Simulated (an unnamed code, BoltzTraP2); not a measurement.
# Strain and the band edges of CdGeS2 (invented, CuAu-ordered zincblende type)

Aim: how do the band edges of CdGeS2 (invented, CuAu-ordered zincblende type) move and split under small strains? The cell was relaxed beforehand at this level; its volume lies 22.0 % over that of the starting entry.

Calculated with the unnamed code; DFT PBEsol, scalar-relativistic, plane waves, PAW.

**1. Set-up**

The structure is tetragonal, space group P-4m2 (No. 115). Conventional cell: a = 4.214 Å, b = 4.214 Å, c = 5.853 Å, α = 90.00°, β = 90.00°, γ = 90.00°. Cd has 4 S at 2.54 Å nearest. Nearest to Ge lie 4 S at 2.59 Å. Nearest to S lie 2 Cd at 2.54 Å and 2 Ge at 2.59 Å. Farther neighbours and most contacts between anions are not listed.

**2. Tighter thresholds**

The runs that follow take small differences, which need a base closer to rest than an ordinary relaxation gives.

input.yaml

```yaml
crystal:
  lattice:
    - [4.2140418264, 0.0, 0.0]
    - [0.0, 4.2140418264, 0.0]
    - [0.0, 0.0, 5.8531716067]
  atoms:
    - { symbol: Cd, position: [0.0, 0.0, 0.0] }
    - { symbol: Ge, position: [0.5, 0.5, 0.5] }
    - { symbol: S, position: [0.0, 0.5, 0.2413511936] }
    - { symbol: S, position: [0.5, 0.0, 0.7586488064] }
kpoints:
  mp_grid: { grid: [8, 8, 6] }
hamiltonian:
  xc: pbesol
scf:
  occupations: { method: gaussian, width: 0.01 }
output:
  forces: true
  stress: true
  eigenvalues: true
relax:
  adjacent_minimum: "off"
  f_tol: 0.001
  max_steps: 60
  cell: { stress_tol: 0.01 }
```

On the command line:

```bash
dft run input.yaml --threads 2 --pin off --max-ram 5120MiB --backend cpu --events-out ev --progress --plain --runs-dir out
```

Numbers of over 12 decimals in the logs are rounded to 6 here.

The log of the run:

```text
Engine: dft, x86_64-unknown-linux-gnu
Pseudopotentials: kind: paw
Pseudopotential: Cd, paw, valence charge 20, recommended cutoff 420 eV (normal), Cd.paw
Pseudopotential: Ge, paw, valence charge 14, recommended cutoff 420 eV (normal), Ge.paw
Pseudopotential: S, paw, valence charge 6, recommended cutoff 420 eV (normal), S.paw
Functional definition: PBEsol
  exchange = pbesol_x
[...]
F+E_penalty+E_count = -14208.35076175 eV   max|allowed force component| = 4.751e-4 eV/Å   (the final SCF, on the basis selected at the relaxed cell)
  cell:  # Å, volume = 103.8615 Å³
    - [4.212677, 0.0, 0]
    - [0.0, 4.212677, 0.0]
    - [0, 0.0, 5.852460]
  atoms:
    - { symbol: Cd, position: [0, 0.0, 0] }
    - { symbol: Ge, position: [0.500000, 0.500000, 0.5] }
    - { symbol: S, position: [0, 0.500000, 0.241439] }
    - { symbol: S, position: [0.500000, 0.0, 0.758561] }
[key lines of the parts left out:]
SCF converged after 6 iterations
Free energy (F): -14208.350762 eV
Fermi energy:    6.888467 eV
P = ⅓ Tr σ = 0.0019 GPa (0.019 kbar)
```

Run time: 17 s. Hardware: 2 threads of Intel Xeon Platinum 8488C (Sapphire Rapids), shared host; peak memory 0.52 GiB; 34 s of CPU time.

Little changed from the start: no atom moved by 0.005 Å and no cell edge by 0.1 %.

This step gave:

```
free energy                         : -14208.3508 eV
pressure                            : 0.001901 GPa
energy per atom                     : -3552.0877 eV
volume per atom                     : 25.97 Å³
VBM k                               : -0.5, -0.5, -0.5
CBM k                               : 0, 0, -0.5
gap on the ground-state mesh        : 0.1754 eV
direct gap on the ground-state mesh : 1.028 eV
```

**3. Effective masses**

Central differences along 13 directions give the curvature at each extremum. Two step lengths are used, which the caption names.

input.yaml

```yaml
crystal:
  lattice:
    - [4.2126765512, 0.0, 0.0]
    - [0.0, 4.2126765512, 0.0]
    - [0.0, 0.0, 5.8524602275]
  atoms:
    - { symbol: Cd, position: [0.0, 0.0, 0.0] }
    - { symbol: Ge, position: [0.5, 0.5, 0.5] }
    - { symbol: S, position: [0.0, 0.5, 0.2414390159] }
    - { symbol: S, position: [0.5, 0.0, 0.7585609841] }
kpoints:
  mp_grid: { grid: [8, 8, 6] }
hamiltonian:
  xc: pbesol
scf:
  occupations: { method: gaussian, width: 0.01 }
  n_extra_bands: 10
output:
  eigenvalues: true
  eigenstates:
    kpoints:
      - [0.0, 0.0, -0.5]
      - [0.005363746, 0.0, -0.5]
      - [0.0, 0.005363746, -0.5]
      - [0.0, 0.0, -0.492548416]
      - [0.003792741, 0.003792741, -0.5]
      - [0.003792741, -0.003792741, -0.5]
      - [0.003792741, 0.0, -0.494730935]
      - [0.003792741, 0.0, -0.505269065]
      [... 257 more points cut here ...]
checkpoint:
  read: start.run
  write: ck
  compress: false
  write_wavefunctions: false
  write_every: 100000
```

The log of the run:

```text
Warning: checkpoint.read: basis.xc_grid differs: saved 2, current 1 (points along each axis for each point of the dense box; where the key is left out runs that use forces, runs that use the stress, dielectric runs by a finite field, finite-displacement phonons, runs of phonons.displacement_patterns under a GGA or a meta-GGA, phonons by method: dfpt, dielectric runs by the response, runs on support functions, runs on [...]
[...]
--- Band table (eV; the first three rows and the last of 60) ---
  k-point 0: bands = [... 19 lower, 3.9591, 4.6305, 4.6788, 4.6788, 7.0452, 7.9145, 9.1144, 9.1144, ... 6 higher]
  k-point 1: bands = [... 19 lower, 3.3725, 4.5264, 4.5264, 5.1578, 7.0714, 8.0526, 9.2862, 9.2862, ... 6 higher]
  k-point 2: bands = [... 19 lower, 3.0112, 4.1872, 4.1872, 5.7165, 7.0452, 8.4930, 9.5957, 9.6504, ... 6 higher]
  k-point 59: bands = [... 19 lower, 2.4894, 2.4894, 2.8380, 6.8008, 9.0313, 9.0313, 10.6362, 11.1718, ... 6 higher]
[key lines of the parts left out:]
SCF converged after 2 iterations
Free energy (F): -14208.350850 eV
Fermi energy:    6.888499 eV
```

The job ended after 21 s (2 threads; peak memory 0.72 GiB; 41 s of CPU time).

This step gave:

- gap: 0.1754 eV
- least direct gap at the extrema: 1.028 eV

Principal masses from central differences at 0.008 and 0.03 1/Å; none where several bands meet, where no mass tensor could be fitted or where the gap at the point is too small for a parabola. Band extrema:

| band | point | k1 | k2 | k3 | valleys in the zone | degeneracy | E - E_VBM (eV) | direct gap there (eV) | m1 (m_e) | m2 (m_e) | m3 (m_e) | DOS mass of one valley (m_e) | conductivity mass (m_e) | non-parabolicity (1/eV) |
| --- | --- | --- | --- | --- | --- | --- | --- | --- | --- | --- | --- | --- | --- | --- |
| conduction | Z | 0 | 0 | -0.5 | 1 | 1 | 0.1754 | 1.028 | 0.435 | 0.435 | 1.18 | 0.607 | 0.551 | - |
| conduction | Γ | 0 | 0 | 0 | 1 | 1 | 0.2444 | 2.366 | 0.365 | 0.365 | 3.16 | 0.749 | 0.518 | - |
| conduction | M | -0.5 | -0.5 | 0 | 1 | 2 | 0.5611 | 1.321 | - | - | - | - | - | - |
| valence | A | -0.5 | -0.5 | -0.5 | 1 | 1 | 0 | 2.231 | 0.543 | 0.848 | 0.848 | 0.731 | 0.714 | - |
| valence | (0.23,-0.5,0) | 0.2258 | -0.5 | 0 | 4 | 1 | -0.4096 | 1.75 | 0.476 | 0.639 | 9.95 | 1.45 | 0.796 | - |

The refined gap is 0.175 eV, within a few meV of the value on the ground-state mesh.

**4. Strained cell: uniform, +0.5 %**

Uniform scaling of the cell gives the volume potentials and the stiffness against it.

The cell differs from the one that the last finished run ended in (a 4.213 → 4.234 Å, b 4.213 → 4.234 Å, c 5.852 → 5.882 Å).

input.yaml

```yaml
crystal:
  lattice:
    - [4.233739934, 0.0, 0.0]
    - [0.0, 4.233739934, 0.0]
    - [0.0, 0.0, 5.8817225287]
  atoms:
    - { symbol: Cd, position: [0.0, 0.0, 0.0] }
    - { symbol: Ge, position: [0.5, 0.5, 0.5] }
    - { symbol: S, position: [0.0, 0.5, 0.2414390159] }
    - { symbol: S, position: [0.5, 0.0, 0.7585609841] }
kpoints:
  mp_grid: { grid: [8, 8, 6] }
hamiltonian:
  xc: pbesol
scf:
  occupations: { method: gaussian, width: 0.01 }
  n_extra_bands: 8
output:
  forces: true
  stress: true
  eigenvalues: true
  eigenstates:
    kpoints: [[0.0, 0.0, 0.5], [0.0, 0.0, 0.0], [0.5, 0.5, 0.0], [0.5, 0.5, 0.5]]
  write_potential: true
  volumetric_format: npy
relax:
  adjacent_minimum: "off"
  f_tol: 0.002
  max_steps: 30
```

The log of the run:

```text
[...]
k-point 59: bands = [... 19 lower, 2.3781, 2.3781, 2.7228, 6.5782, 8.8330, 8.8330, 10.3970, 10.9698, ... 4 higher]
--- Relaxed structure (3 steps of the walk, 3 accepted, 0 SCFs on fresh bases) ---
  F+E_penalty+E_count = -14208.34700927 eV   max|allowed force component| = 8.204e-4 eV/Å
  atoms:
    - { symbol: Cd, position: [0, 0.0, 0.0] }
    - { symbol: Ge, position: [0.5, 0.5, 0.5] }
    - { symbol: S, position: [0, 0.5, 0.241169] }
    - { symbol: S, position: [0.5, 0.0, 0.758831] }
[key lines of the parts left out:]
SCF converged after 2 iterations
Free energy (F): -14208.347009 eV
Fermi energy:    6.690142 eV
P = ⅓ Tr σ = -0.7604 GPa (-7.604 kbar)
```

It took 16 s on 2 threads; peak memory 0.54 GiB.

Hardly anything moved in the relaxation; the energy changed by under 0.2 meV an atom.

From the run's Fermi level; bands 1 to 23 are filled. Levels at the listed points:

| k1 | k2 | k3 | band 21 (eV) | band 22 (eV) | band 23 (eV) | band 24 (eV) | band 25 (eV) | band 26 (eV) |
| --- | --- | --- | --- | --- | --- | --- | --- | --- |
| 0 | 0 | 0.5 | -2.868 | -2.868 | -0.9394 | 0.1119 | 2.061 | 2.434 |
| 0 | 0 | 0 | -2.224 | -2.175 | -2.175 | 0.1988 | 1.032 | 2.229 |
| 0.5 | 0.5 | 0 | -3.95 | -3.38 | -0.8513 | 0.5119 | 0.5119 | 2.304 |
| 0.5 | 0.5 | 0.5 | -4.312 | -3.967 | -0.1119 | 2.143 | 2.143 | 3.707 |

The pressure is -0.76 GPa.

**5. Strained cell: uniform, -0.5 %**

The same strain reversed: the difference of the two runs gives the linear term.

The cell differs from the one that the last finished run ended in (a 4.234 → 4.192 Å, b 4.234 → 4.192 Å, c 5.882 → 5.823 Å).

input.yaml, as its differences from that of step 4:

```diff
@@ -2,5 +2,5 @@
   lattice:
-    - [4.233739934, 0.0, 0.0]
-    - [0.0, 4.233739934, 0.0]
-    - [0.0, 0.0, 5.8817225287]
+    - [4.1916131685, 0.0, 0.0]
+    - [0.0, 4.1916131685, 0.0]
+    - [0.0, 0.0, 5.8231979264]
   atoms:
```

The log of the run:

```text
[...]
Crystal: 4 atoms, lattice volume = 102.311 Å³
Basis set: ecut = 420 eV, 1951 PW (Γ), exchange–correlation on 60×60×80 points (8 copies of the dense FFT grid, shifted against one another)
Bands: 31, of which v1, the nominal top of the filled ones, is band 23 counted from 1 (22 counted from 0)
Symmetry: 8 space group operations
[...]
k-point 59: bands = [... 19 lower, 2.6030, 2.6030, 2.9556, 7.0279, 9.2319, 9.2319, 10.8797, 11.3782, ... 4 higher]
--- Relaxed structure (3 steps of the walk, 3 accepted, 0 SCFs on fresh bases) ---
  F+E_penalty+E_count = -14208.34685509 eV   max|allowed force component| = 2.475e-4 eV/Å
  atoms:
    - { symbol: Cd, position: [0, 0.0, 0.0] }
    - { symbol: Ge, position: [0.5, 0.5, 0.5] }
    - { symbol: S, position: [0, 0.5, 0.241701] }
    - { symbol: S, position: [0.5, 0.0, 0.758299] }
[key lines of the parts left out:]
SCF converged after 2 iterations
Free energy (F): -14208.346855 eV
Fermi energy:    7.090342 eV
P = ⅓ Tr σ = 0.8159 GPa (8.159 kbar)
```

Elapsed: 16 s, on 2 threads; peak memory 0.53 GiB; 31 s of CPU time.

No atom moved by 0.005 Å in the relaxation.

From the run's Fermi level; bands 1 to 23 are filled. Levels at the listed points:

| k1 | k2 | k3 | band 21 (eV) | band 22 (eV) | band 23 (eV) | band 24 (eV) | band 25 (eV) | band 26 (eV) |
| --- | --- | --- | --- | --- | --- | --- | --- | --- |
| 0 | 0 | 0.5 | -2.97 | -2.97 | -0.9402 | 0.0624 | 2.106 | 2.366 |
| 0 | 0 | 0 | -2.292 | -2.244 | -2.244 | 0.1137 | 1.019 | 2.222 |
| 0.5 | 0.5 | 0 | -4.101 | -3.511 | -0.8446 | 0.4338 | 0.4338 | 2.26 |
| 0.5 | 0.5 | 0.5 | -4.487 | -4.135 | -0.0624 | 2.142 | 2.142 | 3.789 |

The pressure is 0.82 GPa.

**6. Strained cell: along x, +0.5 %**

A stretch along x gives the potentials and stresses for that axis.

The cell differs from the one that the last finished run ended in (a 4.192 → 4.234 Å, b 4.192 → 4.213 Å, c 5.823 → 5.852 Å).

input.yaml, as its differences from that of step 5:

```diff
@@ -2,5 +2,5 @@
   lattice:
-    - [4.1916131685, 0.0, 0.0]
-    - [0.0, 4.1916131685, 0.0]
-    - [0.0, 0.0, 5.8231979264]
+    - [4.233739934, 0.0, 0.0]
+    - [0.0, 4.2126765512, 0.0]
+    - [0.0, 0.0, 5.8524602275]
   atoms:
```

The log of the run:

```text
[...]
Crystal: 4 atoms, lattice volume = 104.381 Å³
Basis set: ecut = 420 eV, 1995 PW (Γ), exchange–correlation on 60×60×80 points (8 copies of the dense FFT grid, shifted against one another)
Bands: 31, of which v1, the nominal top of the filled ones, is band 23 counted from 1 (22 counted from 0)
Symmetry: 4 space group operations
[...]
k-point 99: bands = [... 19 lower, 2.4468, 2.4581, 2.8008, 6.7349, 8.9621, 8.9867, 10.5596, 11.1052, ... 4 higher]
--- Relaxed structure (5 steps of the walk, 4 accepted, 0 SCFs on fresh bases) ---
  F+E_penalty+E_count = -14208.35025842 eV   max|allowed force component| = 1.870e-4 eV/Å
  atoms:
    - { symbol: Cd, position: [0, 0.0, -0.000357794] }
    - { symbol: Ge, position: [0.5, 0.5, 0.499372] }
    - { symbol: S, position: [0, 0.5, 0.241872] }
    - { symbol: S, position: [0.5, 0.0, 0.759114] }
[key lines of the parts left out:]
SCF converged after 4 iterations
Free energy (F): -14208.350258 eV
Fermi energy:    6.825762 eV
P = ⅓ Tr σ = -0.2634 GPa (-2.634 kbar)
```

It took 38 s on 2 threads; peak memory 0.61 GiB.

Hardly anything moved in the relaxation; the energy changed by under 0.2 meV an atom.

From the run's Fermi level; bands 1 to 23 are filled. Levels at the listed points:

| k1 | k2 | k3 | band 21 (eV) | band 22 (eV) | band 23 (eV) | band 24 (eV) | band 25 (eV) | band 26 (eV) |
| --- | --- | --- | --- | --- | --- | --- | --- | --- |
| 0 | 0 | 0.5 | -2.928 | -2.891 | -0.9481 | 0.0909 | 2.064 | 2.408 |
| 0 | 0 | 0 | -2.245 | -2.217 | -2.193 | 0.1609 | 1.015 | 2.215 |
| 0.5 | 0.5 | 0 | -3.994 | -3.421 | -0.8469 | 0.4785 | 0.4938 | 2.293 |
| 0.5 | 0.5 | 0.5 | -4.368 | -4.025 | -0.0909 | 2.136 | 2.161 | 3.734 |

**7. Strained cell: along x, -0.5 %**

The same strain reversed: the difference of the two runs gives the linear term.

The cell differs from the one that the last finished run ended in (a 4.234 → 4.192 Å).

input.yaml, as its differences from that of step 6:

```diff
@@ -2,3 +2,3 @@
   lattice:
-    - [4.233739934, 0.0, 0.0]
+    - [4.1916131685, 0.0, 0.0]
     - [0.0, 4.2126765512, 0.0]
```

The log of the run:

```text
[...]
Crystal: 4 atoms, lattice volume = 103.342 Å³
Basis set: ecut = 420 eV, 1979 PW (Γ), exchange–correlation on 60×60×80 points (8 copies of the dense FFT grid, shifted against one another)
Bands: 31, of which v1, the nominal top of the filled ones, is band 23 counted from 1 (22 counted from 0)
Symmetry: 4 space group operations
[...]
--- Relaxed structure (4 steps of the walk, 4 accepted, 0 SCFs on fresh bases) ---
  F+E_penalty+E_count = -14208.35025324 eV   max|allowed force component| = 5.620e-4 eV/Å
  atoms:
    - { symbol: Cd, position: [0, 0, 0.000374232] }
    - { symbol: Ge, position: [0.5, 0.500000, 0.500647] }
    - { symbol: S, position: [-1.0420574171271832e-19, 0.500000, 0.240991] }
    - { symbol: S, position: [0.5, 0, 0.757988] }
[key lines of the parts left out:]
SCF converged after 4 iterations
Free energy (F): -14208.350253 eV
Fermi energy:    6.952210 eV
P = ⅓ Tr σ = 0.2717 GPa (2.717 kbar)
```

It took 32 s on 2 threads; peak memory 0.61 GiB; 62 s of CPU time.

No atom moved by 0.005 Å in the relaxation.

From the run's Fermi level; bands 1 to 23 are filled. Levels at the listed points:

| k1 | k2 | k3 | band 21 (eV) | band 22 (eV) | band 23 (eV) | band 24 (eV) | band 25 (eV) | band 26 (eV) |
| --- | --- | --- | --- | --- | --- | --- | --- | --- |
| 0 | 0 | 0.5 | -2.946 | -2.909 | -0.9335 | 0.0852 | 2.097 | 2.396 |
| 0 | 0 | 0 | -2.272 | -2.227 | -2.202 | 0.1512 | 1.037 | 2.213 |
| 0.5 | 0.5 | 0 | -4.043 | -3.469 | -0.8497 | 0.4516 | 0.468 | 2.271 |
| 0.5 | 0.5 | 0.5 | -4.42 | -4.076 | -0.0852 | 2.123 | 2.15 | 3.761 |

**8. Strained cell: along z, +0.5 %**

A stretch along z gives the potentials and stresses for that axis.

The cell differs from the one that the last finished run ended in (a 4.192 → 4.213 Å, c 5.852 → 5.882 Å).

input.yaml, as its differences from that of step 7:

```diff
@@ -2,5 +2,5 @@
   lattice:
-    - [4.1916131685, 0.0, 0.0]
+    - [4.2126765512, 0.0, 0.0]
     - [0.0, 4.2126765512, 0.0]
-    - [0.0, 0.0, 5.8524602275]
+    - [0.0, 0.0, 5.8817225287]
   atoms:
```

The log of the run:

```text
[...]
Crystal: 4 atoms, lattice volume = 104.381 Å³
Basis set: ecut = 420 eV, 1991 PW (Γ), exchange–correlation on 60×60×80 points (8 copies of the dense FFT grid, shifted against one another)
Bands: 31, of which v1, the nominal top of the filled ones, is band 23 counted from 1 (22 counted from 0)
Symmetry: 8 space group operations
[...]
--- Relaxed structure (2 steps of the walk, 2 accepted, 0 SCFs on fresh bases) ---
  F+E_penalty+E_count = -14208.35034739 eV   max|allowed force component| = 3.713e-4 eV/Å
  atoms:
    - { symbol: Cd, position: [0, 0.0, 0] }
    - { symbol: Ge, position: [0.500000, 0.500000, 0.500000] }
    - { symbol: S, position: [0, 0.500000, 0.241281] }
    - { symbol: S, position: [0.500000, 0.0, 0.758719] }
[key lines of the parts left out:]
SCF converged after 4 iterations
Free energy (F): -14208.350347 eV
Fermi energy:    6.814975 eV
P = ⅓ Tr σ = -0.2483 GPa (-2.483 kbar)
```

The job ended after 11 s (2 threads; peak memory 0.53 GiB; 22 s of CPU time).

From the run's Fermi level; bands 1 to 23 are filled. Levels at the listed points:

| k1 | k2 | k3 | band 21 (eV) | band 22 (eV) | band 23 (eV) | band 24 (eV) | band 25 (eV) | band 26 (eV) |
| --- | --- | --- | --- | --- | --- | --- | --- | --- |
| 0 | 0 | 0.5 | -2.886 | -2.886 | -0.925 | 0.1068 | 2.095 | 2.421 |
| 0 | 0 | 0 | -2.251 | -2.185 | -2.185 | 0.1897 | 1.055 | 2.227 |
| 0.5 | 0.5 | 0 | -3.998 | -3.427 | -0.8542 | 0.486 | 0.486 | 2.283 |
| 0.5 | 0.5 | 0.5 | -4.363 | -4.018 | -0.1068 | 2.131 | 2.131 | 3.734 |

[end of part 1 of 2]

[Launcher and loader lines and one remark on files are left out of these logs.]

[Logs are printed without paths, hosts, clocks, repeated set-up lines and the standing remarks that a program may print on its own settings, such as how far it seeks lower states.]

[Hosts, paths, dates, database ids (printed as entryN), source tags and the programs' standing remarks are cut or masked in the printed files.]
